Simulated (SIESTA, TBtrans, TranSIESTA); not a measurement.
# Green-function transport: 3 layers of Al in Nb(110), on the host's in-plane sites (partly relaxed at zero bias, lead layers held)

Which level of theory is enough for the transmission of 3 layers of Al in Nb(110), on the host's in-plane sites (partly relaxed at zero bias, lead layers held)? The current runs along the third cell vector; the first and last atoms are layers of the leads.

Method: PBE, numerical atomic orbitals (DZP), PseudoDojo norm-conserving files converted to PSML; periodic bulk run, in the first sound run; inputs show where later runs differ, in SIESTA 5.4.2, TranSIESTA 5.4.2 and TBtrans 5.4.2.

Most raw output is cut from this account.

## Step 1: The structure

The cell holds 16 atoms: 13 Nb and 3 Al. Its edges and angles: a = 3.320 Å, b = 2.875 Å, c = 36.864 Å, α = 90.0°, β = 90.0°, γ = 54.7°. Regions: left electrode layer, 4 atoms (4 Nb); scattering region, 8 atoms (5 Nb and 3 Al); right electrode layer, 4 atoms (4 Nb). The structure's axis is c.

## Step 2: Relaxation with the leads held

The cell was put together by a script, and a conductance hangs on how the channel binds, so the channel relaxes first, in a cell of fixed length. The input lists the atoms that are held; the electrode layers are among them, since they must match the electrode run.

Input file RELAX.fdf:

```
SystemLabel RELAX
NumberOfAtoms 16
NumberOfSpecies 2
%block ChemicalSpeciesLabel
  1 41 Nb
  2 13 Al
%endblock ChemicalSpeciesLabel
LatticeConstant 1.0 Ang
%block LatticeVectors
  3.320000 0.000000 0.000000
  1.660000 2.347595 0.000000
  0.000000 0.000000 36.863912
%endblock LatticeVectors
AtomicCoordinatesFormat Ang
%block AtomicCoordinatesAndAtomicSpecies
  0.000000 0.000000 1.173797 1
  1.660000 0.000000 3.521392 1
  0.000000 0.000000 5.868986 1
  1.660000 0.000000 8.216581 1
  0.000000 0.000000 10.564175 1
  1.660000 0.000000 12.911770 1
  0.000000 0.000000 15.143098 2
  1.660000 0.000000 17.258159 2
  0.000000 0.000000 19.373220 2
  1.660000 0.000000 21.604548 1
  0.000000 0.000000 23.952142 1
  1.660000 0.000000 26.299737 1
  0.000000 0.000000 28.647331 1
  1.660000 0.000000 30.994926 1
  0.000000 0.000000 33.342520 1
  1.660000 0.000000 35.690115 1
%endblock AtomicCoordinatesAndAtomicSpecies
XC.Functional GGA
XC.Authors PBE
PAO.BasisSize DZP
PAO.EnergyShift 0.01 Ry
PAO.SplitNorm 0.15
Mesh.Cutoff 300 Ry
ElectronicTemperature 800 K
Spin non-polarized
MaxSCFIterations 70
SCF.MustConverge true
SCF.DM.Tolerance 0.0002
SCF.H.Tolerance 0.002 eV
SCF.Mixer.Method Pulay
SCF.Mixer.Weight 0.05
SCF.Mixer.History 10
WriteMullikenPop 1
%block kgrid.MonkhorstPack
  8 0 0 0.0
  0 10 0 0.0
  0 0 2 0.0
%endblock kgrid.MonkhorstPack
Diag.ParallelOverK true
MD.TypeOfRun Broyden
MD.Steps 40
MD.MaxForceTol 0.05 eV/Ang
MD.MaxDispl 0.15 Ang
Geometry.Must.Converge false
WriteForces true
WriteMDXmol true
%block Geometry.Constraints
  atom [1 -- 4]
  atom [13 -- 16]
%endblock Geometry.Constraints
```

Started as:

```
OMP_NUM_THREADS=1 mpirun -n 4 siesta RELAX.fdf > relax.out
```

The job ended after 14 min (4 MPI ranks of Arm Neoverse V1, shared host; peak memory 1.2 GiB).

One of the self-consistent cycles on the way hit its cap; the geometry one move past that of the least force is carried on.

## Step 3: The electrode

This step: PBE, numerical atomic orbitals (DZP), PseudoDojo norm-conserving files converted to PSML; periodic bulk run (SIESTA 5.4.2).

System of this step: principal layer of the lead. It takes space group Im-3m (No. 229, cubic). The conventional cell has a = 3.320 Å, b = 3.320 Å, c = 3.320 Å, α = 90.00°, β = 90.00°, γ = 90.00°. Nb has 8 Nb at 2.88 Å nearest.

The half-infinite leads enter through self-energies, which come from the Hamiltonian of one bulk principal layer. This run also gives the lead's Fermi level, to which the junction is matched.

Input file ELEC.fdf:

```
SystemLabel ELEC
NumberOfAtoms 4
NumberOfSpecies 2
%block ChemicalSpeciesLabel
  1 41 Nb
  2 13 Al
%endblock ChemicalSpeciesLabel
LatticeConstant 1.0 Ang
%block LatticeVectors
  3.320000 0.000000 0.000000
  1.660000 2.347595 0.000000
  0.000000 0.000000 9.390378
%endblock LatticeVectors
AtomicCoordinatesFormat Ang
%block AtomicCoordinatesAndAtomicSpecies
  0.000000 0.000000 1.173797 1
  1.660000 0.000000 3.521392 1
  0.000000 0.000000 5.868986 1
  1.660000 0.000000 8.216581 1
%endblock AtomicCoordinatesAndAtomicSpecies
XC.Functional GGA
XC.Authors PBE
PAO.BasisSize DZP
PAO.EnergyShift 0.01 Ry
PAO.SplitNorm 0.15
Mesh.Cutoff 300 Ry
ElectronicTemperature 300 K
Spin non-polarized
MaxSCFIterations 200
SCF.MustConverge true
SCF.DM.Tolerance 0.0001
SCF.H.Tolerance 0.001 eV
SCF.Mixer.Method Pulay
SCF.Mixer.Weight 0.05
SCF.Mixer.History 10
WriteMullikenPop 1
%block kgrid.MonkhorstPack
  8 0 0 0.0
  0 10 0 0.0
  0 0 10 0.0
%endblock kgrid.MonkhorstPack
Diag.ParallelOverK true
TS.HS.Save true
TS.DE.Save true
```

Started as:

```
OMP_NUM_THREADS=1 mpirun -n 4 siesta ELEC.fdf > dzp.lead.out
```

Elapsed: 13 s, on 4 MPI ranks; peak memory 0.75 GiB.

This step gave:

```yaml
free_energy: -6776.6248 eV
fermi_energy: -4.200 eV
orbitals: 76
largest_coupling_past_the_next_principal_layer: 0 eV
```

SIESTA lists orbital radii in bohr. The longest on the lead's atoms, 7.97 bohr, is 4.22 Å, so two such orbitals overlap up to 8.43 Å; the nearest atoms of layers two apart are 11.85 Å apart. The projectors of the pseudopotentials let the Hamiltonian reach a little farther than the overlap.

The open system couples each principal layer to its neighbours alone. The stored Hamiltonian has no element past the next layer.

## Step 4: Self-consistent junction, 0 V, case PBE, DZP

This step: PBE, numerical atomic orbitals (DZP), PseudoDojo norm-conserving files converted to PSML; open system by non-equilibrium Green functions (TranSIESTA 5.4.2).

System of this step: 3 layers of Al in Nb(110), on the host's in-plane sites as built, then partly relaxed. The cell holds 16 atoms: 13 Nb and 3 Al. Cell: a = 3.320 Å, b = 2.875 Å, c = 36.864 Å, α = 90.0°, β = 90.0°, γ = 54.7°. Regions: left electrode layer, 4 atoms (4 Nb); scattering region, 8 atoms (5 Nb and 3 Al); right electrode layer, 4 atoms (4 Nb). The structure's axis is c.

The scattering region is made self-consistent with the leads attached; the density comes from a contour in the complex plane, and the charge is free to flow in or out.

Input file DEV.fdf:

```
SystemLabel DEV
NumberOfAtoms 16
NumberOfSpecies 2
%block ChemicalSpeciesLabel
  1 41 Nb
  2 13 Al
%endblock ChemicalSpeciesLabel
LatticeConstant 1.0 Ang
%block LatticeVectors
  3.320000 0.000000 0.000000
  1.660000 2.347595 0.000000
  0.000000 0.000000 36.863912
%endblock LatticeVectors
AtomicCoordinatesFormat Ang
%block AtomicCoordinatesAndAtomicSpecies
  0.000000 0.000000 1.173797 1
  1.660000 0.000000 3.521392 1
  0.000000 0.000000 5.868986 1
  1.660000 0.000000 8.216581 1
  0.000000 0.000000 10.560609 1
  1.660000 0.000000 12.859435 1
  0.000000 0.000000 15.107590 2
  1.660000 0.000000 17.257872 2
  0.000000 0.000000 19.408862 2
  1.660000 0.000000 21.656208 1
  0.000000 0.000000 23.953881 1
  1.660000 0.000000 26.297213 1
  0.000000 0.000000 28.647331 1
  1.660000 0.000000 30.994926 1
  0.000000 0.000000 33.342520 1
  1.660000 0.000000 35.690115 1
%endblock AtomicCoordinatesAndAtomicSpecies
XC.Functional GGA
XC.Authors PBE
PAO.BasisSize DZP
PAO.EnergyShift 0.01 Ry
PAO.SplitNorm 0.15
Mesh.Cutoff 300 Ry
ElectronicTemperature 300 K
Spin non-polarized
MaxSCFIterations 200
SCF.MustConverge true
SCF.DM.Tolerance 0.002
SCF.H.Tolerance 0.03 eV
TS.SCF.DM.Tolerance 0.0001
TS.SCF.H.Tolerance 2.205e-04 Ry
SCF.Mixer.Method Pulay
SCF.Mixer.Weight 0.05
SCF.Mixer.History 10
WriteMullikenPop 1
%block kgrid.MonkhorstPack
  8 0 0 0.0
  0 10 0 0.0
  0 0 2 0.0
%endblock kgrid.MonkhorstPack
%block TS.Elecs
  Left
  Right
%endblock TS.Elecs
%block TS.Elec.Left
  HS ELEC.TSHS
  DM-init bulk
  chemical-potential Left
  semi-inf-direction -A3
  electrode-position 1
  bulk true
  Eta 0.0001 eV
  Out-of-core true
  tbt.Out-of-core false
%endblock TS.Elec.Left
%block TS.Elec.Right
  HS ELEC.TSHS
  DM-init bulk
  chemical-potential Right
  semi-inf-direction +A3
  electrode-position end -1
  bulk true
  Eta 0.0001 eV
  Out-of-core true
  tbt.Out-of-core false
%endblock TS.Elec.Right
%block TS.ChemPots
  Left
  Right
%endblock TS.ChemPots
%block TS.ChemPot.Left
  mu V/2
  contour.eq
    begin
      C-Left
      T-Left
    end
%endblock TS.ChemPot.Left
%block TS.Contour.C-Left
  part circle
  from -80.0 eV + V/2 to -10 kT + V/2
  points 40
  method g-legendre
%endblock TS.Contour.C-Left
%block TS.Contour.T-Left
  part tail
  from prev to inf
  points 10
  method g-fermi
%endblock TS.Contour.T-Left
%block TS.ChemPot.Right
  mu -V/2
  contour.eq
    begin
      C-Right
      T-Right
    end
%endblock TS.ChemPot.Right
%block TS.Contour.C-Right
  part circle
  from -80.0 eV - V/2 to -10 kT - V/2
  points 40
  method g-legendre
%endblock TS.Contour.C-Right
%block TS.Contour.T-Right
  part tail
  from prev to inf
  points 10
  method g-fermi
%endblock TS.Contour.T-Right
TS.Elecs.Neglect.Principal true
TS.Contours.Eq.Pole 2.5 eV
%block TS.Contours.nEq
  neq
%endblock TS.Contours.nEq
%block TS.Contour.nEq.neq
  part line
  from -|V|/2 - 5 kT to |V|/2 + 5 kT
  delta 0.02 eV
  method mid-rule
%endblock TS.Contour.nEq.neq
Diag.ParallelOverK true
SaveElectrostaticPotential true
DM.UseSaveDM true
SolutionMethod transiesta
TS.Voltage 0 eV
TS.SCF.dQ.Converge false
TS.Contours.nEq.Eta 0.005 eV
```

Started as:

```
OMP_NUM_THREADS=1 mpirun -n 4 siesta DEV.fdf > dzp.scf0.out
```

Elapsed: 5.2 min, on 4 MPI ranks; peak memory 1.2 GiB.

Numbers from this step:

* orbitals: 286
* excess charge of the open region: -1.61e-4 e

The open region is not held to a fixed charge; it ends 1.6e-4 electron under neutrality, which is small. The largest force on an atom between the electrode layers and over 3 Å from them is 0.52 eV/Å.

## Step 5: Transmission at zero bias, case PBE, DZP

This step: PBE, numerical atomic orbitals (DZP), PseudoDojo norm-conserving files converted to PSML; open system by non-equilibrium Green functions (TBtrans 5.4.2).

With the Hamiltonian fixed, the transmission follows on an energy grid along the real axis; no further self-consistency is needed.

Input file TBT.fdf:

```
TS.Voltage 0 eV
%block TBT.k
  16 0 0 0.0
  0 18 0 0.0
  0 0 1 0.0
%endblock TBT.k
%block TBT.Contour.line
  from -1.02 eV to 1.02 eV
  delta 0.04 eV
  method mid-rule
%endblock TBT.Contour.line
TBT.T.Bulk true
TBT.DOS.Gf true
TBT.T.Eig 0
TBT.Elecs.Eta 0.0001 eV
%include DEV.fdf
```

Started as:

```
OMP_NUM_THREADS=1 mpirun -n 4 tbtrans TBT.fdf > dzp.tbt0.out
```

The job ended after 92 s (4 MPI ranks; peak memory 0.22 GiB).

Numbers from this step:

* transmission at the Fermi level: 0.6838
* open channels of the lead: 1.890
* conductance: 0.6838 G₀
* conductance per area: 6.80e14 S/m²
* thermopower: 6.236 μV/K

One spin. Table of transmission by energy, zero at the Fermi level:

| energy (eV) | transmission |
| --- | --- |
| -1.000 | 0.362 |
| -0.920 | 0.383 |
| -0.800 | 0.363 |
| -0.720 | 0.381 |
| -0.600 | 0.412 |
| -0.520 | 0.480 |
| -0.440 | 0.527 |
| -0.320 | 0.621 |
| -0.240 | 0.689 |
| -0.160 | 0.747 |
| -0.120 | 0.755 |
| -0.040 | 0.708 |
| 0.000 | 0.684 |
| 0.040 | 0.658 |
| 0.160 | 0.596 |
| 0.240 | 0.527 |
| 0.320 | 0.510 |
| 0.440 | 0.403 |
| 0.520 | 0.368 |
| 0.600 | 0.342 |
| 0.720 | 0.323 |
| 0.800 | 0.332 |
| 0.920 | 0.326 |
| 1.000 | 0.320 |

At the mean Fermi level; k in fractions of b1, b2. Transmission by k, the first 40 of 146 rows:

```csv
k1,k2,weight,t
-0.4375,-1.92e-17,0.006944,1.431
-0.375,-7.42e-17,0.006944,1.352
-0.3125,-1.93e-17,0.006944,0.2173
-0.25,-1.94e-17,0.006944,3.71e-9
-0.1875,-3.71e-17,0.006944,0.9944
-0.125,-9.69e-18,0.006944,0.2039
-0.0625,-4.85e-18,0.006944,0.03773
0,0,0.003472,0.01067
0.5,3.88e-17,0.003472,1.653
-0.4375,0.05556,0.006944,1.473
-0.375,0.05556,0.006944,1.3
-0.3125,0.05556,0.006944,1.058
-0.25,0.05556,0.006944,0.01816
-0.1875,0.05556,0.006944,1.01e-8
-0.125,0.05556,0.006944,0.3357
-0.0625,0.05556,0.006944,0.03403
0,0.05556,0.006944,0.01259
0.0625,0.05556,0.006944,0.0377
0.125,0.05556,0.006944,0.1775
0.1875,0.05556,0.006944,0.5152
0.25,0.05556,0.006944,0.8222
0.3125,0.05556,0.006944,2.18e-10
0.375,0.05556,0.006944,1.06
0.4375,0.05556,0.006944,1.362
0.5,0.05556,0.006944,1.565
-0.4375,0.1111,0.006944,1.472
-0.375,0.1111,0.006944,1.174
-0.3125,0.1111,0.006944,1.089
-0.25,0.1111,0.006944,3.22e-4
-0.1875,0.1111,0.006944,2.50e-9
-0.125,0.1111,0.006944,0.01976
-0.0625,0.1111,0.006944,0.03129
0,0.1111,0.006944,0.01505
0.0625,0.1111,0.006944,0.03553
0.125,0.1111,0.006944,0.1949
0.1875,0.1111,0.006944,0.4764
0.25,0.1111,0.006944,0.8048
0.3125,0.1111,0.006944,0.5779
0.375,0.1111,0.006944,3.07e-4
0.4375,0.1111,0.006944,1.208
```

Mulliken DOS an atom, one spin over height of the atomic layer and energy from the Fermi level.

Ten even steps from '_' (0.09 states/eV) to '@' (1.15 states/eV), each cell a mean:
```
__..__..__..__..
__..______..__..
__..______..__..
__..__________..
....______......
##@@==::--@@##==
----..__..----::
====......------
----......------
====......--====
====......====++
%%##......**####
**++______++**%%
##**______++##@@
**++______++**##
++==______==++++
++==______==++++
++==______==++==
----______----==
----______------
====______======
====______======
```
Columns: height of the atomic layer (Å) from 10.6 to 26.3; rows upwards: energy from the Fermi level (eV) from -1 to 1.

One spin. The open channels of the lead by energy, zero at the Fermi level:

energy (eV), open channels of the lead and a bar from the least value:
```
   -1.000       1.35 ###########
   -0.920       1.34 ###########
   -0.880       1.30 ##########
   -0.800       1.31 ##########
   -0.720       1.27 #########
   -0.640       1.29 ##########
   -0.600       1.31 ##########
   -0.520       1.34 ###########
   -0.440       1.53 ###############
   -0.360       1.71 ###################
   -0.320       1.90 #######################
   -0.240       2.18 ##############################
   -0.160       2.20 ##############################
   -0.120       2.20 ##############################
   -0.040       2.01 ##########################
    0.000       1.89 #######################
    0.040       1.79 #####################
    0.120       1.61 #################
    0.160       1.52 ###############
    0.240       1.47 ##############
    0.320       1.30 ##########
    0.360       1.24 #########
    0.440       1.10 ######
    0.520       1.08 #####
    0.600       1.01 ####
    0.640       0.91 #
    0.720       0.91 #
    0.800       0.87 
    0.880       0.87 
    0.920       0.85 
    1.000       0.89 #
```

One spin; device region. Table of density of states, device by energy, zero at the Fermi level; read off at these points:

energy (eV), density of states, device (states/eV) and a bar:
```
   -1.000        3.0 #####
   -0.920        3.1 #####
   -0.880        3.8 #######
   -0.800        2.7 ####
   -0.720        2.9 ####
   -0.600        3.2 #####
   -0.560        5.4 ###########
   -0.520        3.4 ######
   -0.440        3.5 ######
   -0.320        4.6 #########
   -0.240        5.1 ##########
   -0.160        4.3 ########
   -0.040        6.6 ##############
    0.000        3.8 #######
    0.040        3.3 #####
    0.160        3.3 #####
    0.240        2.8 ####
    0.320        2.8 ####
    0.440        2.2 ##
    0.480       12.7 ##############################
    0.520        1.6 #
    0.600        1.5 #
    0.720        1.3 
    0.800        1.4 
    0.920        1.3 
    1.000        1.7 #
```

The conductance is 0.684 G0. By hand: With G0 = 2e²/h = 77.48 µS, G = 0.684 × 77.48 µS = 53.0 µS, a resistance of 18.9 kΩ a cell. Mott's formula S = −(π²k²T/3e) d ln T/dE has the factor 7.33 µV/K × eV at 300 K; T(−0.05 eV) = 0.7148 and T(+0.05 eV) = 0.6537 give a slope of -0.894 per eV and S ≈ 6.55 µV/K, against 6.24 from the full integral. Per area that is a resistance of 0.00147 Ω µm², or 0.941 fΩ m² once the contact resistance of the lead's 1.896 channels (thermal mean) is taken off.

## Step 6: Self-consistent junction, 0 V

This step: PBE, numerical atomic orbitals (TZP), PseudoDojo norm-conserving files converted to PSML; open system by non-equilibrium Green functions (TranSIESTA 5.4.2).

Changed here: basis TZP, energy shift 0.002 Ry. A smaller basis is cheaper as a rule and a larger one more complete; the conductance shows what that is worth. The electrode was run again at this level first.

Edit DEV.fdf of step 4 so:

```diff
@@ -34,4 +34,4 @@
 XC.Authors PBE
-PAO.BasisSize DZP
-PAO.EnergyShift 0.01 Ry
+PAO.BasisSize TZP
+PAO.EnergyShift 0.002 Ry
 PAO.SplitNorm 0.15
```

Started as:

```
OMP_NUM_THREADS=1 mpirun -n 4 siesta DEV.fdf > long.scf0.out
```

It took 12 min on 4 MPI ranks; peak memory 2 GiB.

The run finished with changed settings (basis = "TZP" and shift = 0.002); it serves as a test.

The cycle met its tolerances with 75 electrons missing, so this case is not a sound solution and its transmission is not used. The charge balance is the check that shows it.

Side by side:

| quantity | this run | sound run | difference |
| --- | --- | --- | --- |
| orbitals | 376 | 286 | 90 |
| excess charge of the open region (e) | -74.7 | -1.610e-4 | -74.7 |

One result that differs is the excess charge of the open region, -74.7 e against -1.6e-4 e.

## Step 7: The junction at zero bias, case energy shift 0.02 Ry

This step: PBE, numerical atomic orbitals (DZP), PseudoDojo norm-conserving files converted to PSML; open system by non-equilibrium Green functions (TranSIESTA 5.4.2).

Changed here: energy shift 0.02 Ry. The energy shift sets how far the orbitals reach: a smaller one gives longer tails, which matter for tunnelling. The electrode was run again at this level first.

Edit DEV.fdf of step 6 so:

```diff
@@ -34,4 +34,4 @@
 XC.Authors PBE
-PAO.BasisSize TZP
-PAO.EnergyShift 0.002 Ry
+PAO.BasisSize DZP
+PAO.EnergyShift 0.02 Ry
 PAO.SplitNorm 0.15
```

Started as:

```
OMP_NUM_THREADS=1 mpirun -n 4 siesta DEV.fdf > short.scf0.out
```

Run time: 5 min. Hardware: 4 MPI ranks; peak memory 1 GiB.

The open region is not held to a fixed charge; it ends 1.6e-4 electron under neutrality, which is small. The largest force on an atom between the electrode layers and over 3 Å from them is 0.59 eV/Å.

## Step 8: Transmission at zero bias, case energy shift 0.02 Ry

This step: PBE, numerical atomic orbitals (DZP), PseudoDojo norm-conserving files converted to PSML; open system by non-equilibrium Green functions (TBtrans 5.4.2).

TBT.fdf is that of step 5.

Started as:

```
OMP_NUM_THREADS=1 mpirun -n 4 tbtrans TBT.fdf > short.tbt0.out
```

Run time: 89 s. Hardware: 4 MPI ranks; peak memory 0.2 GiB.

One spin. Transmission against energy, zero at the Fermi level:

| energy (eV) | transmission |
| --- | --- |
| -1.000 | 0.371 |
| -0.920 | 0.380 |
| -0.800 | 0.369 |
| -0.720 | 0.384 |
| -0.600 | 0.412 |
| -0.520 | 0.470 |
| -0.440 | 0.531 |
| -0.320 | 0.626 |
| -0.240 | 0.692 |
| -0.160 | 0.749 |
| -0.120 | 0.760 |
| -0.040 | 0.709 |
| 0.000 | 0.691 |
| 0.040 | 0.663 |
| 0.160 | 0.595 |
| 0.240 | 0.530 |
| 0.320 | 0.514 |
| 0.440 | 0.400 |
| 0.520 | 0.371 |
| 0.600 | 0.340 |
| 0.720 | 0.323 |
| 0.800 | 0.333 |
| 0.920 | 0.325 |
| 1.000 | 0.318 |

The conductance is 0.689 G0, 0.68 % over that of the case PBE, DZP. By hand: Mott's formula S = −(π²k²T/3e) d ln T/dE has the factor 7.33 µV/K × eV at 300 K; T(−0.05 eV) = 0.7169 and T(+0.05 eV) = 0.6581 give a slope of -0.855 per eV and S ≈ 6.26 µV/K, against 6.16 from the full integral. Per area that is a resistance of 0.00146 Ω µm², or 0.935 fΩ m² once the contact resistance of the lead's 1.914 channels (thermal mean) is taken off.

## Step 9: Self-consistent junction, 0 V, case basis SZP

This step: PBE, numerical atomic orbitals (SZP), PseudoDojo norm-conserving files converted to PSML; open system by non-equilibrium Green functions (TranSIESTA 5.4.2).

Changed here: basis SZP. A smaller basis is cheaper as a rule and a larger one more complete; the conductance shows what that is worth. The electrode was run again at this level first.

Edit DEV.fdf of step 7 so:

```diff
@@ -34,4 +34,4 @@
 XC.Authors PBE
-PAO.BasisSize DZP
-PAO.EnergyShift 0.02 Ry
+PAO.BasisSize SZP
+PAO.EnergyShift 0.01 Ry
 PAO.SplitNorm 0.15
```

Started as:

```
OMP_NUM_THREADS=1 mpirun -n 4 siesta DEV.fdf > szp.scf0.out
```

Wall time 2.9 min (4 MPI ranks); peak memory 1 GiB.

The open region is not held to a fixed charge; it ends 6.8e-5 electron under neutrality, which is small. The largest force on an atom between the electrode layers and over 3 Å from them is 0.84 eV/Å.

## Step 10: Transmission at zero bias, case basis SZP

This step: PBE, numerical atomic orbitals (SZP), PseudoDojo norm-conserving files converted to PSML; open system by non-equilibrium Green functions (TBtrans 5.4.2).

TBT.fdf is that of step 8.

Started as:

```
OMP_NUM_THREADS=1 mpirun -n 4 tbtrans TBT.fdf > szp.tbt0.out
```

Wall time 33 s (4 MPI ranks); peak memory 0.2 GiB.

One spin. Table of transmission by energy, zero at the Fermi level:

| energy (eV) | transmission |
| --- | --- |
| -1.000 | 0.358 |
| -0.920 | 0.385 |
| -0.800 | 0.350 |
| -0.720 | 0.400 |
| -0.600 | 0.414 |
| -0.520 | 0.486 |
| -0.440 | 0.537 |
| -0.320 | 0.639 |
| -0.240 | 0.699 |
| -0.160 | 0.756 |
| -0.120 | 0.765 |
| -0.040 | 0.715 |
| 0.000 | 0.689 |
| 0.040 | 0.665 |
| 0.160 | 0.594 |
| 0.240 | 0.528 |
| 0.320 | 0.511 |
| 0.440 | 0.406 |
| 0.520 | 0.375 |
| 0.600 | 0.351 |
| 0.720 | 0.324 |
| 0.800 | 0.333 |
| 0.920 | 0.327 |
| 1.000 | 0.315 |

The conductance is 0.689 G0, 0.83 % over that of the case PBE, DZP. Per area that is a resistance of 0.00146 Ω µm², or 0.930 fΩ m² once the contact resistance of the lead's 1.902 channels (thermal mean) is taken off.

[end of part 1 of 2]

[Logs are printed without paths, hosts, clocks, repeated set-up lines and the standing remarks that a program may print on its own settings, such as how far it seeks lower states.]

[Hosts, paths, dates, database ids (printed as entryN), source tags and the programs' standing remarks are cut or masked in the printed files.]
